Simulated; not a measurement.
# Cl-SiSi-Cl chair bilayer (AA) in a perpendicular field

What dipole does a perpendicular field induce in the Cl-SiSi-Cl chair bilayer (AA), and does the gap follow? A positive field points along +c.

Program: an electronic-structure code. Level of theory: plane-wave DFT, PBE-D3(BJ), built-in PAW, in the first sound run; inputs show where later runs differ. Results are calculated unless marked as measured.

## 1. The structure

The cell holds 8 atoms: 4 Cl and 4 Si. Its edges and angles: a = 3.663 Å, b = 3.663 Å, c = 57.200 Å, α = 90.0°, β = 90.0°, γ = 120.0°. Regions: layer 1: Cl-SiSi-Cl chair, 4 atoms (2 Cl and 2 Si); layer 2: Cl-SiSi-Cl chair, 4 atoms (2 Cl and 2 Si). Vacuum lies along c.

## 2. Relaxation

The starting cell is a guess, so the in-plane lattice and the atoms are relaxed first, with the slab cut off from its images along the normal.

Contents of input.yaml:

```yaml
crystal:
  lattice:
    - [3.663, 0.0, 0.0]
    - [-1.8315, 3.1722510541, 0.0]
    - [0.0, 0.0, 57.2000000015]
  atoms:
    - { symbol: Cl, position: [0.6666666667, 0.3333333333, 0.3854895105] }
    - { symbol: Si, position: [0.6666666667, 0.3333333333, 0.4227272727] }
    - { symbol: Si, position: [0.3333333333, 0.6666666667, 0.4356643357] }
    - { symbol: Cl, position: [0.3333333333, 0.6666666667, 0.4729020979] }
    - { symbol: Cl, position: [0.6666666667, 0.3333333333, 0.5270979021] }
    - { symbol: Si, position: [0.6666666667, 0.3333333333, 0.5643356643] }
    - { symbol: Si, position: [0.3333333333, 0.6666666667, 0.5772727273] }
    - { symbol: Cl, position: [0.3333333333, 0.6666666667, 0.6145104895] }
  periodic: [true, true, false]
kpoints:
  mp_grid: { grid: [12, 12, 1] }
hamiltonian:
  xc: pbe
  dispersion: d3bj
scf:
  occupations: { method: fermi_dirac, width: 0.05 }
  convergence: { dr2_threshold: 1.0e-09 }
relax:
  f_tol: 0.004
  max_steps: 90
  cell: {}
output:
  write_potential: true
  write_density: true
  volumetric_format: npy
```

Run with:

```console
dft run input.yaml --threads 4 --pin off --max-ram 6144MiB --backend cpu --events-out ev --progress --plain --runs-dir out
```

Numbers of over 12 decimals in the logs are rounded to 6 here.

What it wrote:

```text
Warning: relax.cell: scf.convergence.dr2_threshold = 1e-9 eV is looser than the 1.49922227856e-10 eV advised for a relaxation that steers and ends on the stress (1e-10 eV for each atom of the cell: 8, times the square of relax.cell.stress_2d_tol = 0.05 N/m over 23.1 Å (the atoms' height at the walk's start and 5 Å past either face), 2.165e-2 GPa, over a crystal's default 0.05). What an SCF threshold leaves in a stress goes as its square root, and in the free energy as the threshold itself, and one threshold admits the most on a small cell: [figures from the program's tests cut] Set scf.convergence.dr2_threshold to 1.49922227856e-10 eV or tighter. [rest of the remark cut]
Engine: dft, x86_64-unknown-linux-gnu
Pseudopotentials: kind: paw
Pseudopotential: Cl, paw, valence charge 7, recommended cutoff 420 eV (normal), Cl.paw
Pseudopotential: Si, paw, valence charge 4, recommended cutoff 420 eV (normal), Si.paw
Functional definition: PBE
  parameter kappa = 0.804
  parameter beta = 0.066725
  exchange = pbe_x(kappa = kappa, mu = beta*pi^2/3)
  correlation = pbe_c(beta = beta)
Crystal: 8 atoms, lattice volume = 664.661 Å³
Basis set: ecut = 420 eV, 12899 PW (Γ), exchange–correlation on 50×50×768 points (8 copies of the dense FFT grid, shifted against one another)
Bands: 30, of which v1, the nominal top of the filled ones, is band 22 counted from 1 (21 counted from 0)
Symmetry: 12 space group operations
Space group: P-3m1 (ITA 164), of the structure as read, at distance tolerance 8.7e-5 Å
k-points: 19 of 144
Non-local potential: Cl, projectors of the file, l = 0: 2, l = 1: 2, l = 2: 2
Non-local potential: Si, projectors of the file, l = 0: 2, l = 1: 2, l = 2: 2
PAW form: soft (Blöchl's): semilocal exchange-correlation on the pseudo side does not see the compensation charge
PAW one-centre angular grid: Cl, 110 points (default); XC on 64 Gauss nodes
PAW one-centre angular grid: Si, 110 points (default); XC on 64 Gauss nodes
Initial density: superposition of atomic densities (neutral atoms: chi_scale 0, normalization atom), corrected by the library's trained network
Initial wavefunctions: pseudopotential atomic-orbital guess
Functional: x = pbe(κ = 0.804, μ = 0.219515), c = pbe(β = 0.066725)
SCF iter   1: F=—  HF=-6867.435235 eV  |F-HF|=—  |Δ(HF+E_count)|=         —  Δρ=1.18e-3  dr2=1.71e-2  ethr=1.77e-3  ⟨swp⟩=15.5  Hψ=5100  notcnv=0  defer=5
preconditioner: auto → Resta (q_TF=auto, 1.735 Å⁻¹)  ε∞=1.9  [insulator: Δε(μ)=0.884 eV  Ē_g=10.068 eV  σ=0.050 eV  W_gap=1.00  n_scr=30 (ndim 8)  ℏωp=9.6 eV  f_vac=0.708  D(μ)=0.00/eV (n_scr^D=0)  ε∞_Penn≈1.9  vacuum switching on, ρ_ref=7.4e-3 e/Å³]
SCF iter   2: F=—  HF=-6867.432282 eV  |F-HF|=—  |Δ(HF+E_count)|=   2.95e-3  Δρ=6.73e-4  dr2=4.16e-3  ethr=3.89e-5  ⟨swp⟩=3.3  Hψ=1410  notcnv=0  defer=45
SCF iter   3: F=—  HF=-6867.432319 eV  |F-HF|=—  |Δ(HF+E_count)|=   3.73e-5  Δρ=2.92e-4  dr2=2.41e-3  ethr=9.44e-6  ⟨swp⟩=2.9  Hψ=1024  notcnv=0  defer=45
SCF iter   4: F=—  HF=-6867.432228 eV  |F-HF|=—  |Δ(HF+E_count)|=   9.15e-5  Δρ=1.18e-4  dr2=2.90e-4  ethr=5.47e-6  ⟨swp⟩=2.6  Hψ=726  notcnv=0  defer=45
SCF iter   5: F=—  HF=-6867.432237 eV  |F-HF|=—  |Δ(HF+E_count)|=   9.23e-6  Δρ=4.47e-5  dr2=1.34e-5  ethr=6.58e-7  ⟨swp⟩=2.7  Hψ=908  notcnv=0  defer=45
SCF iter   6: F=—  HF=-6867.432112 eV  |F-HF|=—  |Δ(HF+E_count)|=   1.25e-4  Δρ=1.34e-5  dr2=1.70e-6  ethr=3.04e-8  ⟨swp⟩=3.5  Hψ=1238  notcnv=0  defer=45
SCF iter   7: F=—  HF=-6867.432268 eV  |F-HF|=—  |Δ(HF+E_count)|=   1.55e-4  Δρ=3.22e-6  dr2=9.71e-8  ethr=3.86e-9  ⟨swp⟩=2.5  Hψ=995  notcnv=0  defer=46
SCF iter   8: F=—  HF=-6867.432268 eV  |F-HF|=—  |Δ(HF+E_count)|=   1.24e-7  Δρ=1.07e-6  dr2=7.21e-9  ethr=2.21e-10  ⟨swp⟩=3.1  Hψ=1175  notcnv=0  defer=46
SCF iter   9: F=-6867.432268 eV  HF=-6867.432268 eV  |F-HF|=6.82e-10  |Δ(HF+E_count)|=   1.69e-8  Δρ=2.12e-7  dr2=3.73e-10  ethr=2.27e-12  ⟨swp⟩=11.8  Hψ=4827  notcnv=0
SCF 1 converged in 9 iterations: F = -6867.432268 eV  dr2 = 3.73e-10
  greatest PAW one-centre occupation: 0.911 electrons in one spin orbital (limit 2), on the Cl atom at site 4 (counted from 0), in its partial waves of l = 0
relax step   1: F+E_penalty+E_count = -6867.43226775 eV  Δ(F+E_penalty+E_count) = +0.000e0 eV  max|allowed force component| = 1.629e0 eV/Å  Δτ_max = 0.0000 Å  P = +14.093 N/m  Ω = 664.661 Å³  fix = [c, alpha, beta]  reactions: c +0.000 N/m  (9 SCF iters, accepted)
Crystal: 8 atoms, lattice volume = 725.578 Å³
Basis set: ecut = 420 eV, 14159 PW (Γ), exchange–correlation on 50×50×768 points (8 copies of the dense FFT grid, shifted against one another)
Initial density: handed on by an earlier stage of this run
Initial wavefunctions: those handed on with the density
iter 1 solved again at ethr=5.12e-4 eV; its pass at ethr=3.10e-3 eV (dr2=2.25e-1 eV) is discarded
SCF iter   1: F=—  HF=-6868.074129 eV  |F-HF|=—  |Δ(HF+E_count)|=         —  Δρ=6.14e-3  dr2=2.31e-1  ethr=5.12e-4  ⟨swp⟩=2.3  Hψ=4965  notcnv=0
preconditioner: auto → Resta (q_TF=auto, 1.710 Å⁻¹)  ε∞=1.8  [insulator: Δε(μ)=1.140 eV  Ē_g=10.242 eV  σ=0.050 eV  W_gap=1.00  n_scr=30 (ndim 8)  ℏωp=9.1 eV  f_vac=0.717  D(μ)=0.00/eV (n_scr^D=0)  ε∞_Penn≈1.8  vacuum switching on, ρ_ref=7.6e-3 e/Å³]
SCF iter   2: F=—  HF=-6868.036881 eV  |F-HF|=—  |Δ(HF+E_count)|=   3.72e-2  Δρ=2.62e-3  dr2=6.31e-2  ethr=5.12e-4  ⟨swp⟩=4.5  Hψ=1189  notcnv=0
SCF iter   3: F=—  HF=-6868.034561 eV  |F-HF|=—  |Δ(HF+E_count)|=   2.32e-3  Δρ=1.81e-3  dr2=4.68e-2  ethr=1.43e-4  ⟨swp⟩=4.7  Hψ=1279  notcnv=0
SCF iter   4: F=—  HF=-6868.028733 eV  |F-HF|=—  |Δ(HF+E_count)|=   5.83e-3  Δρ=2.72e-4  dr2=5.03e-4  ethr=1.06e-4  ⟨swp⟩=3.4  Hψ=1051  notcnv=0  defer=9
SCF iter   5: F=—  HF=-6868.029093 eV  |F-HF|=—  |Δ(HF+E_count)|=   3.60e-4  Δρ=1.17e-4  dr2=1.05e-4  ethr=1.14e-6  ⟨swp⟩=3.2  Hψ=1340  notcnv=0  defer=9
SCF iter   6: F=—  HF=-6868.029095 eV  |F-HF|=—  |Δ(HF+E_count)|=   2.14e-6  Δρ=3.55e-5  dr2=1.58e-5  ethr=2.38e-7  ⟨swp⟩=2.4  Hψ=911  notcnv=0  defer=9
SCF iter   7: F=—  HF=-6868.029231 eV  |F-HF|=—  |Δ(HF+E_count)|=   1.36e-4  Δρ=1.67e-5  dr2=2.58e-6  ethr=3.59e-8  ⟨swp⟩=3.6  Hψ=1305  notcnv=0  defer=9
SCF iter   8: F=—  HF=-6868.029383 eV  |F-HF|=—  |Δ(HF+E_count)|=   1.52e-4  Δρ=7.26e-6  dr2=5.19e-7  ethr=5.86e-9  ⟨swp⟩=2.3  Hψ=975  notcnv=0  defer=9
SCF iter   9: F=—  HF=-6868.029383 eV  |F-HF|=—  |Δ(HF+E_count)|=   6.04e-8  Δρ=1.29e-6  dr2=1.85e-8  ethr=1.18e-9  ⟨swp⟩=3.4  Hψ=1290  notcnv=0  defer=9
SCF iter  10: F=-6868.029383 eV  HF=-6868.029383 eV  |F-HF|=1.38e-9  |Δ(HF+E_count)|=   1.26e-8  Δρ=2.78e-7  dr2=7.87e-10  ethr=2.27e-12  ⟨swp⟩=10.8  Hψ=5524  notcnv=0
[...]
SCF 3 converged in 10 iterations: F = -6868.109509 eV  dr2 = 1.15e-10
relax step   3: F+E_penalty+E_count = -6868.10950888 eV  Δ(F+E_penalty+E_count) = -8.013e-2 eV  max|allowed force component| = 1.830e-1 eV/Å  Δτ_max = 0.1505 Å  P = +0.339 N/m  Ω = 744.144 Å³  energy of the carried Pulay correction = -1.554e-3 eV  fix = [c, alpha, beta]  reactions: c +0.000 N/m  (10 SCF iters, accepted)
[...]
relax step   4: F+E_penalty+E_count = -6868.12094083 eV  Δ(F+E_penalty+E_count) = -1.143e-2 eV  max|allowed force component| = 4.362e-2 eV/Å  Δτ_max = 0.0837 Å  P = +0.042 N/m  Ω = 749.889 Å³  energy of the carried Pulay correction = -1.659e-3 eV  fix = [c, alpha, beta]  reactions: c +0.000 N/m  (9 SCF iters, accepted)
[...]
relax step   5: F+E_penalty+E_count = -6868.12135442 eV  Δ(F+E_penalty+E_count) = -4.136e-4 eV  max|allowed force component| = 1.386e-2 eV/Å  Δτ_max = 0.0233 Å  P = +0.041 N/m  Ω = 750.139 Å³  energy of the carried Pulay correction = -1.664e-3 eV  fix = [c, alpha, beta]  reactions: c +0.000 N/m  (9 SCF iters, accepted)
[...]
relax step   6: F+E_penalty+E_count = -6868.12137821 eV  Δ(F+E_penalty+E_count) = -2.379e-5 eV  max|allowed force component| = 5.573e-4 eV/Å  Δτ_max = 0.0018 Å  P = -0.001 N/m  Ω = 750.583 Å³  energy of the carried Pulay correction = -1.672e-3 eV  fix = [c, alpha, beta]  reactions: c -0.000 N/m  (7 SCF iters, accepted)
[...]
relax step   7: F+E_penalty+E_count = -6868.12610504 eV  Δ(F+E_penalty+E_count) = -4.727e-3 eV  max|allowed force component| = 8.286e-4 eV/Å  Δτ_max = 0.0000 Å  P = +0.073 N/m  Ω = 750.583 Å³  fix = [c, alpha, beta]  reactions: c +0.000 N/m  stress off target by 7.32e-2 N/m on what of the cell is left free  SCF on the basis re-selected at this cell (its energy is not comparable with the rows above)  (6 SCF iters)
[...]
relax step   8: F+E_penalty+E_count = -6868.12612273 eV  Δ(F+E_penalty+E_count) = -1.768e-5 eV  max|allowed force component| = 2.267e-3 eV/Å  Δτ_max = 0.0018 Å  P = -0.002 N/m  Ω = 751.398 Å³  energy of the carried Pulay correction = -1.380e-5 eV  fix = [c, alpha, beta]  reactions: c -0.000 N/m  (6 SCF iters, accepted)
iter 1 solved again at ethr=1.32e-6 eV; its pass at ethr=3.10e-3 eV (dr2=5.81e-4 eV) is discarded
SCF iter   1: F=—  HF=-6868.126160 eV  |F-HF|=—  |Δ(HF+E_count)|=         —  Δρ=3.13e-6  dr2=6.57e-8  ethr=1.32e-6  ⟨swp⟩=4.5  Hψ=6972  notcnv=0
eigensolver tolerance schedule: the retry pair's looser diagonalisation over-reported the residual by 8854.01 of it (diagonalisation noise at an unbounded share of the residual, at the tolerance the schedule requests for it); recorded, not acted on — ethr = c·dr2/N_el stays at c = 1.0e-1
preconditioner: auto → Resta (q_TF=auto, 1.700 Å⁻¹)  ε∞=1.8  [insulator: Δε(μ)=1.208 eV  Ē_g=10.131 eV  σ=0.050 eV  W_gap=1.00  n_scr=30 (ndim 8)  ℏωp=9.0 eV  f_vac=0.718  D(μ)=0.00/eV (n_scr^D=0)  ε∞_Penn≈1.8  vacuum switching on, ρ_ref=7.4e-3 e/Å³]
SCF iter   2: F=—  HF=-6868.126129 eV  |F-HF|=—  |Δ(HF+E_count)|=   3.08e-5  Δρ=2.24e-6  dr2=8.50e-8  ethr=1.49e-10  ⟨swp⟩=5.2  Hψ=2131  notcnv=0
SCF iter   3: F=—  HF=-6868.126131 eV  |F-HF|=—  |Δ(HF+E_count)|=   1.87e-6  Δρ=1.33e-6  dr2=1.42e-8  ethr=1.49e-10  ⟨swp⟩=1.8  Hψ=703  notcnv=0
SCF iter   4: F=—  HF=-6868.126132 eV  |F-HF|=—  |Δ(HF+E_count)|=   9.41e-7  Δρ=9.62e-7  dr2=5.86e-9  ethr=3.22e-11  ⟨swp⟩=2.5  Hψ=845  notcnv=0
SCF iter   5: F=—  HF=-6868.126134 eV  |F-HF|=—  |Δ(HF+E_count)|=   1.72e-6  Δρ=6.32e-7  dr2=2.68e-9  ethr=1.33e-11  ⟨swp⟩=1.7  Hψ=715  notcnv=0
SCF iter   6: F=-6868.126135 eV  HF=-6868.126135 eV  |F-HF|=2.65e-9  |Δ(HF+E_count)|=   1.44e-6  Δρ=7.36e-8  dr2=5.66e-11  ethr=2.27e-12  ⟨swp⟩=11.4  Hψ=4995  notcnv=0
SCF 9 converged in 6 iterations: F = -6868.126135 eV  dr2 = 5.66e-11
relax step   9: F+E_penalty+E_count = -6868.12613496 eV  Δ(F+E_penalty+E_count) = -1.224e-5 eV  max|allowed force component| = 2.280e-3 eV/Å  Δτ_max = 0.0000 Å  P = -0.002 N/m  Ω = 751.398 Å³  fix = [c, alpha, beta]  reactions: c -0.000 N/m  stress off target by 1.59e-3 N/m on what of the cell is left free  SCF on the basis re-selected at this cell (its energy is not comparable with the rows above)  (6 SCF iters)
basis re-selected at this cell: Δ(F+E_penalty+E_count) = -1.224e-5 eV, ΔP = +0.000 N/m vs the last step (what re-selecting the basis moved, of the pressure what is left beyond the Pulay correction that the steps carried, after the strain that the cell walked since its last selection, with what the two solves' SCF thresholds leave and, on support functions, any second-order correction that the steps lacked; it is no m [...]
SCF converged after 6 iterations
Free energy (F): -6868.126135 eV
Harris-Foulkes:  -6868.126135 eV  (|F-HF|=2.65e-9)
Internal energy: -6868.126135 eV  (E = F + TS)
E sigma→0 (E₀):  -6868.126135 eV
Entropy (-TS):   -0.000000 eV (-0.000 meV/atom)
Fermi energy:    -5.147307 eV
--- Per-component energies (eV) ---
  E_band       = -526.192745
  E_kinetic    = 806.494920
  E_local      = -124417.109186  (includes V_loc(G=0)·N_el)
  E_nonlocal   = 216.775456
  E_hartree    = 61768.938339
  E_xc         = -648.159962
  E_vxc        = -673.410551  (∫ρ·V_xc dr)
  E_paw        = -4687.739370  (= ΣΔE_a)
  E_vpaw       = 3.178889  (= ΣTr[D̂ρ^β])
  E_aug_tail   = 0.000385  (compensation charges beyond the density's cutoff)
  E_ewald      = 60094.197196
  E_disp       = -1.523912  (pairwise vdW)
  E_smearing   = -0.000000  (= −TS)
  E_closure    = -0.000000  (closes the sum)
  Σ components = -6868.126135   (vs F -6868.126135, Δ=0.00e0)
--- Forces (eV/Å), atoms counted from 1 ---
  atom   1  Cl    -0.00000000    -0.00000000     0.00008660
  atom   2  Si     0.00000000     0.00000000    -0.00199186
  atom   3  Si     0.00000000    -0.00000000     0.00227966
  atom   4  Cl     0.00000000     0.00000000    -0.00010628
  atom   5  Cl    -0.00000000    -0.00000000     0.00010628
  atom   6  Si    -0.00000000     0.00000000    -0.00227966
  atom   7  Si     0.00000000    -0.00000000     0.00199186
  atom   8  Cl     0.00000000     0.00000000    -0.00008660
  max |Σ_I F_I| component: 5.55e-17 eV/Å
--- 2D stress c σ (N/m, compression-positive) ---
       -0.001592       0.000000      -0.000000
        0.000000      -0.001592       0.000000
       -0.000000       0.000000      -0.000000
  P = ½ c Tr σ = -0.0016 N/m
--- Band table (eV; the first three rows and the last of 19) ---
  k-point 0: bands = [... 18 lower, -5.8090, -5.8090, -5.7855, -5.7855, -4.5778, -4.4580, -2.5620, -2.2854, ... 4 higher]
  k-point 1: bands = [... 18 lower, -6.2895, -6.2725, -5.9188, -5.8912, -4.3004, -4.1369, -2.5169, -2.4088, ... 4 higher]
  k-point 2: bands = [... 18 lower, -7.0730, -7.0442, -6.1625, -6.1239, -3.9516, -3.8043, -2.8074, -2.6768, ... 4 higher]
  k-point 18: bands = [... 18 lower, -8.4451, -8.4451, -7.8857, -7.7321, -1.9361, -1.9361, -1.7203, -1.7203, ... 4 higher]
  the weakly bound empty levels are not read free of the cell's end (no_gap_told)
--- Relaxed structure (7 steps of the walk, 7 accepted, 2 SCFs on fresh bases) ---
  F+E_penalty+E_count = -6868.12613496 eV   max|allowed force component| = 2.280e-3 eV/Å   (the final SCF, on the basis selected at the relaxed cell)
  cell:  # Å, volume = 751.3981 Å³
    - [3.894679, 0.0, 0]
    - [-1.947340, 3.372891, 0]
    - [0, 0, 57.2000000015]
  atoms:
    - { symbol: Cl, position: [0.666667, 0.333333, 0.389221] }
    - { symbol: Si, position: [0.666667, 0.333333, 0.425491] }
    - { symbol: Si, position: [0.333333, 0.666667, 0.438269] }
    - { symbol: Cl, position: [0.333333, 0.666667, 0.474534] }
    - { symbol: Cl, position: [0.666667, 0.333333, 0.525466] }
    - { symbol: Si, position: [0.666667, 0.333333, 0.561731] }
    - { symbol: Si, position: [0.333333, 0.666667, 0.574509] }
    - { symbol: Cl, position: [0.333333, 0.666667, 0.610779] }
```

The job ended after 2.5 min (4 threads of Intel Xeon Platinum 8259CL at 2.50GHz (Skylake/Cascade Lake), shared host; peak memory 1.4 GiB).

Step by step:

```csv
step,energy less that of the first step (eV),largest force component (eV/Å),volume (Å³)
1,0.0000,1.6293,664.66
2,-0.5971,0.7072,725.58
3,-0.6772,0.1830,744.14
4,-0.6887,0.0436,749.89
5,-0.6891,0.0139,750.14
6,-0.6891,0.0006,750.58
7*,-0.6938,0.0008,750.58
8,-0.6939,0.0023,751.40
9*,-0.6939,0.0023,751.40
```

Relaxation steps marked * repeat the geometry before them on a plane-wave basis chosen anew for their cell, so energy and pressure can jump there.

The run keeps the 12 symmetry operations that it works with, so distortions that break them were not tested.

```csv
cell as run,before,after,change
a (Å),3.663,3.895,+6.3 %
b (Å),3.663,3.895,+6.3 %
```

The atoms that moved most (Å, along periodic axes as changes of fractional coordinates times the final cell, across vacuum about the mean position):

```csv
atom,dx,dy,dz,length
Cl1,0.000,0.000,0.213,0.213
Cl8,0.000,0.000,-0.213,0.213
Si7,0.000,0.000,-0.158,0.158
Si2,0.000,0.000,0.158,0.158
Si3,0.000,0.000,0.149,0.149
Si6,0.000,0.000,-0.149,0.149
Cl5,0.000,0.000,-0.093,0.093
Cl4,0.000,0.000,0.093,0.093
```

The lattice constant a goes from 3.663 to 3.895 Å.

(Part 1 of 4 ends here.)

[Logs are printed without paths, hosts, clocks, repeated set-up lines and the standing remarks that a program may print on its own settings, such as how far it seeks lower states.]

[Hosts, paths, dates, database ids (printed as entryN), source tags and the programs' standing remarks are cut or masked in the printed files.]

[Maps of the electrostatic potential energy from the program leave out the sawtooth potential of an applied field or a dipole correction, so their vacuum need not be flat; planar profiles and work functions include it.]
